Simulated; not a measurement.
# Transmission past a defect: zigzag graphene nanoribbon (N = 4, H edges), B and B in place of neighbours C and C, part 2 of 5

Wanted: the relaxed defect and the transmission past it, beside the channels of the perfect wire.

DFT PBE, plane waves, PAW; relaxation of a wire's period (the session's first sound run).

So far. Step 2 (Relaxation of atoms and period): The cell's length comes to 2.462 Å with an absolute moment of 0.55 μB a cell.

### 3. The wire at its relaxed period

This step: DFT PBE, plane waves, PAW; channels and complex bands of a perfect wire.

At the relaxed period the Bloch states of the perfect wire are found at each energy: those that move forward count the open channels, and those that decay describe how a disturbance dies away inside the wire itself. An energy step of 0.035 eV is under the 0.039 eV that the program asks for its thermal average at 300 K.

File input.yaml:

```yaml
crystal:
  lattice:
    - [16.24, 0.0, 0.0]
    - [0.0, 7.0, 0.0]
    - [0.0, 0.0, 2.462435382]
  atoms:
    - { symbol: H, position: [0.214140537, 0.5, 0.0] }
    - { symbol: C, position: [0.28138967, 0.5, 0.0], spin: 0.13 }
    - { symbol: C, position: [0.455769488, 0.5, 0.0] }
    - { symbol: C, position: [0.544230512, 0.5, 0.0] }
    - { symbol: C, position: [0.71861033, 0.5, 0.0], spin: 0.13 }
    - { symbol: H, position: [0.785859463, 0.5, 0.0] }
    - { symbol: C, position: [0.323314848, 0.5, 0.5] }
    - { symbol: C, position: [0.412337909, 0.5, 0.5] }
    - { symbol: C, position: [0.587662091, 0.5, 0.5] }
    - { symbol: C, position: [0.676685152, 0.5, 0.5] }
magnetization:
  spin_polarized: true
kpoints:
  mp_grid: { grid: [1, 1, 33] }
scf:
  occupations: { method: fermi_dirac, width: 0.05 }
hamiltonian:
  xc: pbe
output:
  transmission:
    e_range: [-1.26, 1.26]
    de: 0.035
    kmesh: [1, 1]
    reduced_basis: true
    leads: [[0, 0]]
basis:
  ecutwfc: "350 eV"
```

Command:

```console
$ dft run input.yaml --threads 4 --pin off --max-ram 16384MiB --backend cpu --events-out ev --progress --plain --runs-dir out
```

Numbers of over 12 decimals in the logs are rounded to 6 here.

Log:

```text
Warning: basis.ecutwfc = 350 eV is below the records' recommended 420 eV, and the density's cutoff is lower with it unless basis.ecutrho_ratio is high enough to keep the records' density cutoff: compare with a run at a higher cutoff
[...]
Crystal: 10 atoms, lattice volume = 279.930 Å³
Basis set: ecut = 350 eV, 4159 PW (Γ)
Bands: 28, of which v1, the nominal top of the filled ones, is band 17 counted from 1 (16 counted from 0)
Symmetry: 8 space group operations
[...]
k-points: 17 of 33
[...]
Starting moments: Σ|m| = 0.26 μB on 2 of 10 sites
[...]
SCF iter   1: F=—  HF=-2044.288831 eV  |F-HF|=—  |Δ(HF+E_count)|=         —  Δρ=3.60e-2 (↑3.51e-2 ↓3.60e-2)  dr2=1.42e1  dr2_m=6.31e-3  M=0.203 μB ∫|m|=0.239 μB  β_m=1.00  ethr=3.10e-3  ⟨swp⟩=7.0  Hψ=5125  notcnv=0  defer=36
[...]
SCF iter  13: F=-2038.633077 eV  HF=-2038.633077 eV  |F-HF|=4.21e-9  |Δ(HF+E_count)|=   1.68e-8  Δρ=5.43e-7 (↑4.98e-7 ↓5.43e-7)  dr2=5.20e-9  dr2_m=6.17e-11  M=0.377 μB ∫|m|=0.548 μB  ethr=1.96e-11  ⟨swp⟩=4.2  Hψ=2919  notcnv=0
SCF 1 converged in 13 iterations: F = -2038.633077 eV  dr2 = 5.20e-9
[...]
transmission: 4 of 8 steps passed
transmission: 8 of 8 steps passed
SCF converged after 13 iterations
Magnetization: 0.3770 μB (17.1885 up, 16.8115 down)
Absolute magnetization: 0.5477 μB (∫|ρ↑−ρ↓|, with the PAW one-centre terms)
[...]
Per-site moments (μB) at R_I (Å): [(-0.00168189, 0.450501941967), (0.043701, 0.450501941967), (-0.00418312, 0.585312), (-0.00418312, 0.585312), (0.043701, 0.450502), (-0.00168189, 0.450502), (-0.017239, 0.580362), (0.012257, 0.585312), (0.012257, 0.585312), (-0.017239, 0.580362)]
Free energy (F): -2038.633077 eV
[...]
Internal energy: -2038.628236 eV  (E = F + TS)
E sigma→0 (E₀):  -2038.630656 eV
Entropy (-TS):   -0.004841 eV (-0.484 meV/atom)
Fermi energy:    -1.052713 eV
[...]
--- Band table (eV; the first three rows and the last of 34) ---
  k-point 0 ↑: bands = [... 13 lower, -5.5134, -4.5355, -4.4470, -4.3140, 1.5730, 1.7657, 2.2492, 2.3372, ... 7 higher]
  k-point 1 ↑: bands = [... 13 lower, -5.5845, -4.6012, -4.4652, -4.2936, 1.5704, 1.7858, 2.2706, 2.3576, ... 7 higher]
  k-point 2 ↑: bands = [... 13 lower, -5.7905, -4.7911, -4.5229, -4.2363, 1.5595, 1.8458, 2.3345, 2.4185, ... 7 higher]
  k-point 16 ↓: bands = [... 13 lower, -3.6910, -3.3121, -3.2780, -0.8782, -0.8146, 1.0073, 1.1524, 1.6995, ... 7 higher]
--- Transmission ---
  basis      : 825 plane waves across, 4 finite elements along
  points     : 1, standing for a mesh of 1 x 1
  filling    : by the input's occupations and mesh, since the crystals that have channels conduct as metals do. If one of these is a semiconductor, that mesh has misplaced its level
  energies   : 73 from -1.260000 to 1.260000 eV about the Fermi level, 0.035000 eV apart; the leads are filled to 0.000000 eV, and channels, transmission and decay are at 0.000000 eV
  crystal 0  : H2C8, at the sites [0, 0], period 2.4624 Å: whole cells are its period
    offset         : up to 0.0000 Å between an atom of the period and one for which it stands
    filled         : 0.7 meV under the level at which it is neutral
    channels       : 1.000000e0 up, 1.000000e0 down
    conductance    : 6.8451e13 S/m² at 300 K; may be off by some 0.0 % by where its bands' edges are placed, 0.0 % from the distance to neutral
```

Run time: 9.3 min. Hardware: 4 threads of Arm Neoverse V2, shared host; peak memory 4.9 GiB; 35 min of CPU time.

This step gave:

| Item | Value |
| --- | --- |
| energy at zero smearing | -2038.6307 eV |
| total moment | 0.3770 μB |
| absolute moment | 0.5477 μB |
| channels at the energy nearest the Fermi level, spin up | 1 |
| channels at the energy nearest the Fermi level, spin down | 1 |
| conductance of the lead as this run defines it | 1.004 G₀ |
| band gap | 0 eV |

The open channels of the lead by energy, zero at the Fermi level:

```tsv
energy (eV)	spin up	spin down
-1.26	1	1
-1.19	1	1
-1.12	1	1
-1.05	1	1
-0.98	1	1
-0.91	1	1
-0.84	1	1
-0.77	1	1
-0.70	1	1
-0.63	1	1
-0.59	1	1
-0.53	1	1
-0.46	1	1
-0.39	2	1
-0.32	3	1
-0.24	1	1
-0.17	1	1
-0.10	1	1
-0.04	1	1
0.00	1	1
0.04	1	1
0.10	1	1
0.17	1	4
0.24	1	1
0.32	1	1
0.39	1	1
0.46	1	1
0.53	1	1
0.59	1	1
0.63	1	1
0.70	1	1
0.77	1	1
0.84	1	1
0.91	1	1
0.98	1	1
1.05	1	1
1.12	1	1
1.19	1	1
1.26	1	1
```

Spin up; the slowest values at each energy, most degenerate partners merged, listed up to 1.5 1/Å. Im kz of the slowest decaying states against energy, zero at the Fermi level:

```tsv
energy (eV)	decay 1 (Å⁻¹)	decay 2 (Å⁻¹)	decay 3 (Å⁻¹)	decay 4 (Å⁻¹)
-1.190	0.126	0.148	0.390	0.437
-1.085	0.128	0.146	0.396	0.440
-1.015	0.128	0.143	0.400	0.442
-0.910	0.126	0.137	0.405	0.446
-0.805	0.122	0.129	0.410	0.449
-0.700	0.114	0.116	0.415	0.451
-0.595	0.0973	0.102	0.420	0.454
-0.490	0.0640	0.0821	0.424	0.457
-0.385	0.0228	0.429	0.459	0.476
-0.315	0.0691	0.431	0.460	0.476
-0.210	0.0572	0.114	0.435	0.463
-0.105	0.0909	0.136	0.439	0.464
0.000	0.111	0.150	0.442	0.466
0.105	0.124	0.160	0.445	0.468
0.210	0.134	0.167	0.448	0.469
0.315	0.141	0.172	0.451	0.471
0.385	0.145	0.174	0.453	0.471
0.490	0.148	0.177	0.455	0.472
0.595	0.150	0.178	0.457	0.473
0.700	0.150	0.178	0.459	0.474
0.805	0.149	0.176	0.461	0.474
0.910	0.147	0.174	0.463	0.475
1.015	0.142	0.170	0.464	0.475
1.085	0.139	0.167	0.465	0.475
1.190	0.132	0.161	0.467	0.475
```

Spin down; the slowest values at each energy, most degenerate partners merged, listed up to 1.5 1/Å. The Im kz of the slowest decaying states by energy, zero at the Fermi level:

```tsv
energy (eV)	decay 1 (Å⁻¹)	decay 2 (Å⁻¹)	decay 3 (Å⁻¹)	decay 4 (Å⁻¹)
-1.190	0.144	0.180	0.389	0.436
-1.085	0.149	0.182	0.395	0.440
-1.015	0.152	0.182	0.399	0.442
-0.910	0.154	0.182	0.405	0.445
-0.805	0.155	0.181	0.410	0.448
-0.700	0.154	0.178	0.415	0.451
-0.595	0.152	0.174	0.420	0.454
-0.490	0.148	0.168	0.424	0.457
-0.385	0.142	0.161	0.428	0.459
-0.315	0.136	0.154	0.431	0.461
-0.210	0.126	0.143	0.435	0.463
-0.105	0.112	0.127	0.438	0.465
0.000	0.0909	0.105	0.442	0.466
0.105	0.0540	0.0633	0.445	0.468
0.210	0.448	0.470	0.482	0.484
0.315	0.0605	0.0725	0.451	0.471
0.385	0.0802	0.0949	0.453	0.472
0.490	0.0978	0.114	0.455	0.473
0.595	0.109	0.126	0.457	0.474
0.700	0.115	0.134	0.459	0.474
0.805	0.119	0.138	0.461	0.475
0.910	0.120	0.141	0.463	0.475
1.015	0.120	0.141	0.465	0.475
1.085	0.118	0.140	0.465	0.475
1.190	0.114	0.138	0.467	0.475
```

By hand: the program gives 6.8451 × 10^13 S/m² over the cell's cross-section of 113.68 Å² = 1.137 × 10^-18 m², so one cell conducts 7.782 × 10^-5 S. Divided by G0 = 2e²/h = 7.748 × 10^-5 S this is 1.00 G0, a resistance of 12.9 kΩ.

At the computed energy nearest the Fermi level there are 1 spin-up and 1 spin-down channels, and the thermal average gives 1.00 G₀.

(Continued in part 3 of 5.)

[Logs are printed without paths, hosts, clocks, repeated set-up lines and the standing remarks that a program may print on its own settings, such as how far it seeks lower states.]

[Hosts, paths, dates, database ids (printed as entryN), source tags and the programs' standing remarks are cut or masked in the printed files.]
